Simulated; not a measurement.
## HfTe2 monolayer (1T): optical mode 4 A2u against strain, fitted and tested on a withheld row

System: HfTe2 monolayer (1T), 1 Hf and 2 Te in the cell. From the study “HfTe2 monolayer (1T) under biaxial strain in the plane of the sheet”.

Method: DFT PBEsol, scalar-relativistic, plane waves, PAW; PAW set soft_1. Settings shared by all rows: cutoff 420 eV. These are harmonic frequencies at zero temperature: anharmonic shifts, linewidths and thermal expansion are left out. Spin-orbit coupling is left out, which can matter for the heavy elements here. The starting cell was built on a prototype and not taken from a measurement. The PAW files were made for PBE; the program adapts parts of them to the functional of the run, but their partial waves stay those of PBE, an approximation that was not tested in this session. Only the zone centre was solved, so an instability at another wavevector cannot show here.

Optical modes are counted from below at rest and tracked from member to member by their patterns, and modes that stay within 0.3 cm⁻¹ of each other stand once; labels, where given, are those at rest; the cell is clamped and the atoms are relaxed; all runs use 12×12×1 k points and Methfessel-Paxton smearing of 0.2 eV.

Results; the value marked ? is withheld:

| strain (%) | optical mode 4 A2u (cm⁻¹) |
| --- | --- |
| -3 | 189.72 |
| -2 | 188.17 |
| -1 | ? |
| 0 | 182.10 |
| 1 | 179.44 |
| 2 | 176.88 |
| 3 | 173.99 |
| 4 | 170.61 |
| 5 | 166.99 |

What optical mode 4 A2u should the row at strain = -1 % hold? Fit a suitable law to the other rows.

**Law.** A mode that keeps its pattern shifts smoothly with strain, linearly at first; a cubic holds the slope and its change. In symbols, ω = c0 + c1 x + c2 x² + c3 x³, x in %, with optical mode 4 A2u in cm⁻¹.

**Fit.** Least squares on 8 rows gives c0 = 182.415, c1 = -2.6743, c2 = -0.057683 and c3 = -0.0039778.

| strain (%) | computed | fit | computed − fit |
| --- | --- | --- | --- |
| -3 | 189.72 | 190.026 | -0.306 |
| -2 | 188.17 | 187.565 | 0.605 |
| 0 | 182.10 | 182.415 | -0.315 |
| 1 | 179.44 | 179.679 | -0.239 |
| 2 | 176.88 | 176.804 | 0.076 |
| 3 | 173.99 | 173.766 | 0.224 |
| 4 | 170.61 | 170.540 | 0.070 |
| 5 | 166.99 | 167.104 | -0.114 |

At zero strain the mode shifts by -2.67 cm⁻¹, or -1.47 %, for each percent of strain.

**Prediction.** At strain = -1 % the law predicts 185.036 cm⁻¹. The computed value is 185.36 cm⁻¹, 0.324 above the prediction (0.2 % of it). The row lies between fitted rows, so this is an interpolation. The miss is about equal to the rms residual of the fit, 0.294.

Measured cost of this study's runs, whether or not they are used above (PBEsol, HfTe2, 3 atoms, cutoff 420 eV), all on 4 threads of Arm Neoverse V1, shared host:

| run | k-mesh | runs | wall time |
| --- | --- | --- | --- |
| cell relaxation | 6×6×1 | 1 | 14 s |
| cell relaxation | 12×12×1 | 2 | 30 to 33 s each |
| DFPT phonons | 12×12×1 | 9 | 2.2 to 2.7 min each |
| relaxation of atoms | 12×12×1 | 8 | 22 to 27 s each |

[Hosts, paths, dates, database ids (printed as entryN), source tags and the programs' standing remarks are cut or masked in the printed files.]
